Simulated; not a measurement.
# The 1T-NbTe2 monolayer between two gates

Wanted: Fermi level and gate voltage of the 1T-NbTe2 monolayer as it is charged.

Method: plane-wave DFT, PBE-D3(BJ), built-in PAW.

Most raw output is cut from this account.

## (1) Set-up

The cell holds 3 atoms: 2 Te and 1 Nb. Its edges and angles: a = 4.108 Å, b = 4.108 Å, c = 37.554 Å, α = 90.0°, β = 90.0°, γ = 120.0°. Vacuum lies along c.

## (2) Relaxation

The starting cell is a guess, so the in-plane lattice and the atoms are relaxed first, with the slab cut off from its images along the normal.

Input file input.yaml:

```yaml
crystal:
  lattice:
    - [4.107728, 0.0, 0.0]
    - [-2.053864, 3.5573967998, 0.0]
    - [0.0, 0.0, 37.5538589746]
  atoms:
    - { symbol: Te, position: [0.6666666667, 0.3333333333, 0.4566774352] }
    - { symbol: Nb, position: [0.0, 0.0, 0.5], spin: 1.0 }
    - { symbol: Te, position: [0.3333333333, 0.6666666667, 0.5433225648] }
  periodic: [true, true, false]
magnetization:
  spin_polarized: true
kpoints:
  mp_grid: { grid: [12, 12, 1] }
hamiltonian:
  xc: pbe
  dispersion: d3bj
scf:
  occupations: { method: fermi_dirac, width: 0.05 }
  convergence: { dr2_threshold: 1.0e-09 }
relax:
  f_tol: 0.004
  max_steps: 90
  cell: {}
output:
  write_potential: true
  write_density: true
  volumetric_format: npy
```

The run is started by

```
$ dft run input.yaml --threads 4 --pin off --max-ram 12288MiB --backend cpu --events-out ev --progress --plain --runs-dir out
```

Elapsed: 66 s, on 4 threads of Arm Neoverse V2, shared host; peak memory 1.2 GiB.

Step by step:

```
step  energy less that of the first step (eV)  largest force component (eV/Å)  volume (Å³)
   1                                   0.0000                          0.0745       548.77
   2                                  -0.4496                          0.2443       496.61
   3                                  -0.5698                          1.4017       446.99
   4                                  -0.7683                          0.2781       424.49
   5                                  -0.7770                          0.0507       419.73
   6                                  -0.7772                          0.0035       419.97
  7*                                  -0.7751                          0.0028       419.97
```

Relaxation steps marked * repeat the geometry before them on a plane-wave basis chosen anew for their cell, so energy and pressure can jump there.

The run keeps the 12 symmetry operations that it works with, so distortions that break them were not tested.

```csv
cell as run,before,after,change
a (Å),4.108,3.594,-12.5 %
b (Å),4.108,3.594,-12.5 %
```

The atoms that moved most (Å, along periodic axes as changes of fractional coordinates times the final cell, across vacuum about the mean position):

```
atom     dx     dy      dz  length
 Te1  0.000  0.000  -0.251   0.251
 Te3  0.000  0.000   0.251   0.251
```

The relaxed structure:

```xyz
3
Lattice="3.5935 0.0000 0.0000 -1.7968 3.1121 0.0000 0.0000 0.0000 37.5539" Properties=species:S:1:pos:R:3
Te    1.7968    1.0374   16.8990
Nb    0.0000    0.0000   18.7769
Te    0.0000    2.0747   20.6549
```

This step gave:

* energy at zero smearing: -18514.6166 eV

The lattice constant a goes from 4.108 to 3.594 Å.

## (3) Gated layer, added electrons 0, start network

The slab is cut off from its images along the normal. A charged sheet stands for each gate, the layer takes the opposite charge, and a barrier ahead of the sheet keeps electrons from leaking to it. The uncharged case sets the zero; a dense mesh is needed because few carriers fill a small part of the zone.

The cell differs from the one that the last finished run ended in (c 37.554 → 37.056 Å).

Input file input.yaml:

```yaml
crystal:
  lattice:
    - [3.5935035154, 0.0, 0.0]
    - [-1.7967517577, 3.1120653329, 0.0]
    - [0.0, 0.0, 37.0558581778]
  atoms:
    - { symbol: Te, position: [0.6666666667, 0.3333333333, 0.4493216678] }
    - { symbol: Nb, position: [0.0, 0.0, 0.5] }
    - { symbol: Te, position: [0.3333333333, 0.6666666667, 0.5506783322] }
  periodic: [true, true, false]
  symmetry: { detect: true }
kpoints:
  mp_grid: { grid: [30, 30, 1] }
  band_path:
    path: [[0, 0, 0], [0.5, 0, 0], [0.33333333, 0.33333333, 0], [0, 0, 0]]
    npoints: 16
hamiltonian:
  xc: pbe
  dispersion: d3bj
scf:
  occupations: { method: fermi_dirac, width: 0.05 }
  convergence: { dr2_threshold: 1.0e-10 }
output:
  forces: true
  eigenvalues: true
  dos: { projected: true, e_range: [-3, 3], de: 0.01 }
  write_potential: true
  write_density: true
  volumetric_format: npy
  elf: true
external_charges:
  - { charge: 0, barrier: 10, axis: 3, height: 22.906, sigma: 0.25 }
  - { charge: 0, barrier: 10, axis: 3, height: 14.15, sigma: 0.25 }
```

It took 37 s on 4 threads; peak memory 1.2 GiB.

Numbers from this step:

- energy at zero smearing: -18514.4401 eV
- potential beyond the upper barrier and gate, less the barrier, from the Fermi level: 4.105 eV

Running mean over a fixed 2.5 Å (it still follows the layers) of the planar mean; beyond a gate it holds the 10 eV model barrier. Electron's electrostatic potential energy less the Fermi level against z:

```
z (Å)  electron's electrostatic potential energy less the Fermi level (eV)
    4                                                                 14.1
    5                                                                 14.1
    6                                                                 14.1
    7                                                                 14.1
    8                                                                 14.1
    9                                                                 14.1
   10                                                                 14.1
   11                                                                 14.1
   12                                                                 14.1
   13                                                                 13.4
   14                                                                 9.58
   15                                                                 3.81
   16                                                              -0.0186
   17                                                                -3.74
   18                                                                -7.87
   19                                                                -7.99
   20                                                                -4.02
   21                                                               -0.206
   22                                                                 3.47
   23                                                                 9.33
   24                                                                 13.3
   25                                                                 14.1
   26                                                                 14.1
   27                                                                 14.1
   28                                                                 14.1
   29                                                                 14.1
   30                                                                 14.1
   31                                                                 14.1
   32                                                                 14.1
   33                                                                 14.1
```

The density of states has structure finer than the step of the table below, so its rows give means over 0.2 eV, whole bins alone (the curve runs from -3 to 1.99 eV). Peaks (eV: height): -2.73: 4.17, -1.95: 8.04, -1.75: 7.52, -1.50: 4.72, -0.11: 4.99, 1.15: 7.22, 1.72: 7.68.

Table of density of states by energy, zero at the Fermi level; means over each step:

```
energy (eV)  density of states (states/eV a cell)
       -2.8                                  2.58
       -2.6                                  3.03
       -2.4                                  2.83
       -2.2                                  3.08
       -2.0                                  4.77
       -1.8                                  4.29
       -1.6                                  3.09
       -1.4                                  1.96
       -1.2                                  1.42
       -1.0                                  1.35
       -0.8                                 0.949
       -0.6                                 0.866
       -0.4                                  2.30
       -0.2                                  2.87
        0.0                                  2.47
        0.2                                  1.48
        0.4                                 0.994
        0.6                                 0.814
        0.8                                  1.14
        1.0                                  1.70
        1.2                                  3.83
        1.4                                  1.88
        1.6                                  3.25
        1.8                                  3.57
```

Projected DOS per atom over height of the atomic layer and energy from the Fermi level. Layers: Te Nb Te from below.

Ten even steps from '_' (0.15 states/eV) to '@' (2.73 states/eV), each cell a mean:
```
__##__
::@@::
__==__
::##::
__--__
__..__
__..__
__::__
__==__
..**..
..--..
__..__
__..__
__::__
......
--::--
--++--
++--++
------
::--::
------
::::::
```
Columns: height of the atomic layer (Å) from 16.6 to 20.4; rows upwards: energy from the Fermi level (eV) from -2.98 to 1.97.

Electronic bands along the path, in eV, zero at the Fermi level:

```
  point  band 19  band 20  band 21  band 22  band 23  band 24  band 25  band 26
      Γ    -1.79    -1.79    -0.30     0.23     0.23     1.41     1.41     3.92
halfway    -2.88    -1.78    -1.54    -0.53    -0.52     1.19     1.74     2.74
      M    -3.26    -2.23    -1.98    -1.07    -0.41     1.80     2.13     3.64
halfway    -3.08    -2.78    -2.46    -2.06     0.17     1.70     1.99     2.65
      K    -4.21    -3.09    -2.58    -2.58     1.05     1.05     1.57     3.26
halfway    -3.21    -2.20    -1.84    -1.20     0.18     0.88     1.78     2.50
      Γ    -1.79    -1.79    -0.30     0.23     0.23     1.41     1.41     3.92
```

Force by atom:

```
atom  x (eV/Å)  y (eV/Å)  z (eV/Å)   size
 Te1     0.000     0.000     0.256  0.256
 Nb2     0.000     0.000     0.000  0.000
 Te3     0.000     0.000    -0.256  0.256
```

Electrostatic potential energy in the ca plane at fractional y = 0.000, with atoms of Nb within 0.2 Å of it. With pseudopotentials it is smooth inside the atoms' cores, unlike the true potential.

Ten even steps from '0' (-48 eV) to '9' (10 eV), each cell a mean:
```
99999999999998888888774000047788888889999999
99999999999998888877776311367777888889999999
99999999999998888777777655677777788889999999
99999999999998887765567777776556778889999999
99999999999998887765567777776556778889999999
99999999999998887766677777777666778889999999
99999999999998888777776533567777788889999999
99999999999998888887775100057778888889999999
99999999999998888888773000036788888889999999
```
Columns run along c (16.0 Å, from fractional 0.26 to 0.69 of the cell; values clipped at the 3rd and 97th percentile), rows up along a (3.6 Å). Atoms in or near the plane, at fractional coordinates: Nb at (0.50, 0.00).

ELF in the ca plane at fractional y = 0.000, with atoms of Nb within 0.2 Å of it. It is the smooth field of the valence electrons, not physical close to the nuclei.

Ten even steps from '0' (0.00) to '9' (0.74), each cell a mean:
```
00000000000000000112324987952321100000000000
00000000000000002345643699634654321000000000
00000000000000135777774222247777763100000000
00000000000001368987777533477778986310000000
00000000000001479987677644577668997410000000
00000000000000257887786322368778875200000000
00000000000000023567763355336776532000000000
00000000000000000124433899843442100000000000
00000000000000000012225954952221000000000000
```
Columns run along c (16.0 Å, from fractional 0.26 to 0.69 of the cell), rows up along a (3.6 Å). Atoms in or near the plane, at fractional coordinates: Nb at (0.50, 0.00).

Valence density in the ca plane at fractional y = 0.000, with atoms of Nb within 0.2 Å of it. It is the smooth field of the valence electrons, not physical close to the nuclei.

Ten steps, logarithmic in the rise over the least value, from '0' (0.0 e/Å³) to '9' (4.9 e/Å³), each cell a mean:
```
00000000000000000122336999963322100000000000
00000000000000001223334688743332210000000000
00000000000000001234444444444443210000000000
00000000000000012344443333334444321000000000
00000000000000012345543333334554321000000000
00000000000000012344443333334444321000000000
00000000000000001233444566544433210000000000
00000000000000000122335899853322110000000000
00000000000000000112236999963321100000000000
```
Columns run along c (16.0 Å, from fractional 0.26 to 0.69 of the cell), rows up along a (3.6 Å). Atoms in or near the plane, at fractional coordinates: Nb at (0.50, 0.00).

There is no gap.

## (4) Gated layer, added electrons 1×10¹³ per cm²

Edit input.yaml of step 3 so:

```diff
@@ -11,2 +11,3 @@
   symmetry: { detect: true }
+total_charge: -0.011184
 kpoints:
@@ -25,3 +26,2 @@
   eigenvalues: true
-  dos: { projected: true, e_range: [-3, 3], de: 0.01 }
   write_potential: true
@@ -29,5 +29,6 @@
   volumetric_format: npy
-  elf: true
 external_charges:
   - { charge: 0, barrier: 10, axis: 3, height: 22.906, sigma: 0.25 }
+  - { charge: 0.005592, axis: 3, height: 24.406, sigma: 0.33 }
   - { charge: 0, barrier: 10, axis: 3, height: 14.15, sigma: 0.25 }
+  - { charge: 0.005592, axis: 3, height: 12.65, sigma: 0.33 }
```

The job ended after 39 s (4 threads; peak memory 1.2 GiB).

Numbers from this step:

| Property | Result |
| --- | --- |
| energy at zero smearing | -18514.4848 eV |
| potential beyond the upper barrier and gate, less the barrier, from the Fermi level | 3.850 eV |

Electronic bands along the path, in eV, zero at the Fermi level:

```csv
point,band 19,band 20,band 21,band 22,band 23,band 24,band 25,band 26
Γ,-1.80,-1.80,-0.31,0.23,0.23,1.40,1.40,3.91
halfway,-2.89,-1.78,-1.55,-0.53,-0.53,1.19,1.74,2.73
M,-3.26,-2.23,-1.99,-1.07,-0.41,1.80,2.12,3.63
halfway,-3.09,-2.79,-2.47,-2.07,0.16,1.70,1.98,2.65
K,-4.21,-3.09,-2.59,-2.59,1.05,1.05,1.57,3.25
halfway,-3.22,-2.21,-1.84,-1.20,0.17,0.87,1.78,2.50
Γ,-1.80,-1.80,-0.31,0.23,0.23,1.40,1.40,3.91
```

Force by atom:

```csv
atom,x (eV/Å),y (eV/Å),z (eV/Å),size
Te1,0.000,0.000,0.262,0.262
Nb2,0.000,0.000,0.000,0.000
Te3,0.000,0.000,-0.262,0.262
```

Against the uncharged case this takes +0.26 V.

## (5) Gated layer, added electrons 2×10¹³ per cm²

Edit input.yaml of step 4 so:

```diff
@@ -11,3 +11,3 @@
   symmetry: { detect: true }
-total_charge: -0.011184
+total_charge: -0.022366
 kpoints:
@@ -31,4 +31,4 @@
   - { charge: 0, barrier: 10, axis: 3, height: 22.906, sigma: 0.25 }
-  - { charge: 0.005592, axis: 3, height: 24.406, sigma: 0.33 }
+  - { charge: 0.011183, axis: 3, height: 24.406, sigma: 0.33 }
   - { charge: 0, barrier: 10, axis: 3, height: 14.15, sigma: 0.25 }
-  - { charge: 0.005592, axis: 3, height: 12.65, sigma: 0.33 }
+  - { charge: 0.011183, axis: 3, height: 12.65, sigma: 0.33 }
```

Wall time 38 s (4 threads); peak memory 1.2 GiB.

Against the uncharged case this takes +0.51 V.

## (6) Gated layer, added electrons 4×10¹³ per cm²

Edit input.yaml of step 5 so:

```diff
@@ -11,3 +11,3 @@
   symmetry: { detect: true }
-total_charge: -0.022366
+total_charge: -0.044732
 kpoints:
@@ -31,4 +31,4 @@
   - { charge: 0, barrier: 10, axis: 3, height: 22.906, sigma: 0.25 }
-  - { charge: 0.011183, axis: 3, height: 24.406, sigma: 0.33 }
+  - { charge: 0.022366, axis: 3, height: 24.406, sigma: 0.33 }
   - { charge: 0, barrier: 10, axis: 3, height: 14.15, sigma: 0.25 }
-  - { charge: 0.011183, axis: 3, height: 12.65, sigma: 0.33 }
+  - { charge: 0.022366, axis: 3, height: 12.65, sigma: 0.33 }
```

Wall time 36 s (4 threads); peak memory 1.2 GiB; 2.4 min of CPU time.

Against the uncharged case this takes +1.02 V.

## (7) Gated layer, added electrons 7×10¹³ per cm²

Edit input.yaml of step 6 so:

```diff
@@ -11,3 +11,3 @@
   symmetry: { detect: true }
-total_charge: -0.044732
+total_charge: -0.078282
 kpoints:
@@ -31,4 +31,4 @@
   - { charge: 0, barrier: 10, axis: 3, height: 22.906, sigma: 0.25 }
-  - { charge: 0.022366, axis: 3, height: 24.406, sigma: 0.33 }
+  - { charge: 0.039141, axis: 3, height: 24.406, sigma: 0.33 }
   - { charge: 0, barrier: 10, axis: 3, height: 14.15, sigma: 0.25 }
-  - { charge: 0.022366, axis: 3, height: 12.65, sigma: 0.33 }
+  - { charge: 0.039141, axis: 3, height: 12.65, sigma: 0.33 }
```

It took 36 s on 4 threads; peak memory 1.2 GiB; 2.4 min of CPU time.

Electronic bands along the path, in eV, zero at the Fermi level:

```csv
point,band 19,band 20,band 21,band 22,band 23,band 24,band 25,band 26
Γ,-1.81,-1.81,-0.36,0.22,0.22,1.37,1.37,3.88
halfway,-2.91,-1.79,-1.63,-0.56,-0.54,1.14,1.71,2.67
M,-3.32,-2.25,-2.07,-1.10,-0.45,1.80,2.09,3.60
halfway,-3.14,-2.82,-2.51,-2.12,0.13,1.68,1.96,2.60
K,-4.24,-3.14,-2.65,-2.65,1.01,1.01,1.56,3.21
halfway,-3.24,-2.25,-1.86,-1.25,0.14,0.83,1.75,2.46
Γ,-1.81,-1.81,-0.36,0.22,0.22,1.37,1.37,3.88
```

Against the uncharged case this takes +1.78 V.

## (8) Gated layer, added electrons 11×10¹³ per cm²

Edit input.yaml of step 7 so:

```diff
@@ -11,3 +11,3 @@
   symmetry: { detect: true }
-total_charge: -0.078282
+total_charge: -0.123016
 kpoints:
@@ -31,4 +31,4 @@
   - { charge: 0, barrier: 10, axis: 3, height: 22.906, sigma: 0.25 }
-  - { charge: 0.039141, axis: 3, height: 24.406, sigma: 0.33 }
+  - { charge: 0.061508, axis: 3, height: 24.406, sigma: 0.33 }
   - { charge: 0, barrier: 10, axis: 3, height: 14.15, sigma: 0.25 }
-  - { charge: 0.039141, axis: 3, height: 12.65, sigma: 0.33 }
+  - { charge: 0.061508, axis: 3, height: 12.65, sigma: 0.33 }
```

Run time: 36 s. Hardware: 4 threads; peak memory 1.2 GiB.

Running mean over a fixed 2.5 Å (it still follows the layers) of the planar mean; beyond a gate it holds the 10 eV model barrier. Table of electron's electrostatic potential energy less the Fermi level by z:

```csv
z (Å),electron's electrostatic potential energy less the Fermi level (eV)
4,11.3
5,11.3
6,11.3
7,11.3
8,11.3
9,11.3
10,11.3
11,11.3
12,11.4
13,11.2
14,8.12
15,3.15
16,-0.208
17,-3.78
18,-7.89
19,-8.01
20,-4.05
21,-0.380
22,2.85
23,7.93
24,11.1
25,11.4
26,11.3
27,11.3
28,11.3
29,11.3
30,11.3
31,11.3
32,11.3
33,11.3
```

Against the uncharged case this takes +2.78 V.

(Continued in part 2 of 2.)

[Logs are printed without paths, hosts, clocks, repeated set-up lines and the standing remarks that a program may print on its own settings, such as how far it seeks lower states.]

[Hosts, paths, dates, database ids (printed as entryN), source tags and the programs' standing remarks are cut or masked in the printed files.]

[Maps of the electrostatic potential energy from the program leave out the sawtooth potential of an applied field or a dipole correction, so their vacuum need not be flat; planar profiles and work functions include it.]

[The density of states shown here was stored with 400 of the rows of the run's finer table, so its peaks can read low, often by over a quarter, or be missed, and its means over a window can be off by a tenth or more.]
